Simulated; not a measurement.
The system is Ag(100).

The structure is that after relaxation.

The cell holds 4 atoms: 4 Ag. Its edges and angles: a = 2.892 Å, b = 2.892 Å, c = 24.135 Å, α = 90.0°, β = 90.0°, γ = 90.0°. Vacuum lies along c.

```xyz
4
Lattice="2.8921 0.0000 0.0000 0.0000 2.8921 0.0000 0.0000 0.0000 24.1350" Properties=species:S:1:pos:R:3
Ag    1.4460    1.4460    9.0000
Ag    0.0000    0.0000   11.0450
Ag    1.4460    1.4460   13.1592
Ag    0.0000    0.0000   15.2335
```

Computed with an electronic-structure code: plane-wave DFT, PBE, built-in PAW. Settings: cutoff 420 eV, 10×10×1 k-mesh, smearing width 0.1 eV, metal Ag, face 100, adsorbate B, site hollow, 4 layers, coverage 0, PAW set soft 2. Values taken over the cell's volume include its vacuum.

Running mean over 2.045 Å of the planar mean; the ramp of the sawtooth is left out.

Question: Predict the electron's electrostatic potential energy less the Fermi level against z.

In the vacuum the potential turns flat, and its height over the Fermi level, 4.20 eV, is the work function of the face beside that plateau.

Table of electron's electrostatic potential energy less the Fermi level by z:

z (Å), electron's electrostatic potential energy less the Fermi level (eV) and a bar from the least value:
```
        3       4.19 ##############################
        4       4.19 ##############################
        5       4.19 ##############################
        6       4.14 ##############################
        7       3.59 ############################
        8      -1.30 ##############
        9      -5.71 #
       10      -6.02 
       11      -6.02 
       12      -5.60 #
       13      -5.93 
       14      -5.84 #
       15      -5.80 #
       16      -2.85 #########
       17       3.04 ###########################
       18       4.12 ##############################
       19       4.20 ##############################
       20       4.20 ##############################
       21       4.20 ##############################
```

Wall times in the study that this comes from, which may hold more runs than are used here (cutoff 420 eV), all on 4 threads of Arm Neoverse V2, shared host:

| run | level | formula | atoms | k-mesh | wall time |
| --- | --- | --- | --- | --- | --- |
| relaxation of atoms | PBE | Ag | 4 | 10×10×1 | 12 s |
| relaxation of atoms and DOS | PBE | Ag16B | 17 | 5×5×1 | 3 min |
| relaxation of atoms and DOS | PBE | Ag8B | 18 | 5×5×1 | 2.9 min |
| relaxation of atoms | PBE | Ag4B | 5 | 10×10×1 | 27 s |
| SCF | PBE | Ag16B | 17 | 5×5×1 | 35 s |
| SCF | PBE | Ag | 16 | 5×5×1 | 31 s |
| SCF | PBE, spin-polarised | B | 1 | 5×5×1 | 4.2 s |
| relaxation of atoms (altered settings) | PBE | Ag | 4 | 5×5×1 | 7.5 s |

[Logs are printed without paths, hosts, clocks, repeated set-up lines and the standing remarks that a program may print on its own settings, such as how far it seeks lower states.]

[Hosts, paths, dates, database ids (printed as entryN), source tags and the programs' standing remarks are cut or masked in the printed files.]

[Maps of the electrostatic potential energy from the program leave out the sawtooth potential of an applied field or a dipole correction, so their vacuum need not be flat; planar profiles and work functions include it.]
